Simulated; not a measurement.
## 1T-HfO2 on TaC(111): work function and capacitance: cost of one run

Plane-wave DFT, PBE-D3(BJ), built-in PAW. The cell holds 16 atoms.

input.yaml reads:

```yaml
crystal:
  lattice:
    - [3.24, 0.0, 0.0]
    - [-1.62, 2.8059223083, 0.0]
    - [0.0, 0.0, 42.0156607094]
  atoms:
    - { symbol: Ta, position: [0.6666666667, 0.3333333333, 0.2142058425] }
    - { symbol: C, position: [0.0, 0.0, 0.2441942165] }
    - { symbol: Ta, position: [0.3333333333, 0.6666666667, 0.2741825905] }
[... 7 atom lines left out ...]
    - { symbol: O, position: [0.6666666667, 0.3333333333, 0.5518534776] }
    - { symbol: Hf, position: [0.0, 0.0, 0.5749639029] }
    - { symbol: O, position: [0.3333333333, 0.6666666667, 0.5980893802] }
    - { symbol: O, position: [0.6666666667, 0.3333333333, 0.6632387562] }
    - { symbol: Hf, position: [0.0, 0.0, 0.6863731698] }
    - { symbol: O, position: [0.3333333333, 0.6666666667, 0.7095598718] }
kpoints:
  mp_grid: { grid: [12, 12, 1] }
hamiltonian:
  xc: pbe
  dispersion: d3bj
scf:
  occupations: { method: fermi_dirac, width: 0.1 }
  convergence: { dr2_threshold: 1.0e-10 }
efield:
  axis: 3
  dipole_correction: true
  ramp_position: 0.8875
  ramp_width: 0.1268
  amplitude: -0.1
relax:
  f_tol: 0.001
  max_steps: 60
  constraints: [{ sites: [0, 1, 2] }]
output:
  write_potential: true
  write_density: true
  volumetric_format: npy
```

On the command line:

```
$ dft run input.yaml --threads 4 --pin off --max-ram 8192MiB --backend cpu --events-out ev --progress --plain --runs-dir out
```

The cutoff in use is 420 eV. For reference, a run of the same kind (13 atoms, 19 k-points, 84 bands and 6,615 plane waves; 318 SCF cycles) took 17 min and 1.4 GiB on the same hardware.

What time and memory should one allow on 4 threads of Intel Xeon at 2.50GHz (Skylake/Cascade Lake), shared host?

A cutoff of 420 eV is a sphere of radius 10.5 Å⁻¹, so a cell of 382 Å³ holds about V·G³/6π² = 7,465 plane waves. At two electrons a band, the 178 electrons need 89 bands, and 18 more are carried. Symmetry cuts the 12×12×1 mesh from 144 to 19 points. The run has 19 k-points, 107 bands and 7,569 plane waves. Taking the work of a cycle as k-points × spins × bands × plane waves, that is 1.5 times the reference, or 25 min at the reference's 318 cycles. The run needed 57 SCF cycles over 4 ionic steps, which makes it about 4.4 min. One copy of the wavefunctions takes 0.23 GiB at 16 bytes a coefficient, against 0.16 GiB in the reference; grids, projectors and work arrays come on top. Measured: about 3.8 min, with a peak of 1.5 GiB. The estimate holds within 25 %.

[Logs are printed without paths, hosts, clocks, repeated set-up lines and the standing remarks that a program may print on its own settings, such as how far it seeks lower states.]

[Hosts, paths, dates, database ids (printed as entryN), source tags and the programs' standing remarks are cut or masked in the printed files.]

[Maps of the electrostatic potential energy from the program leave out the sawtooth potential of an applied field or a dipole correction, so their vacuum need not be flat; planar profiles and work functions include it.]
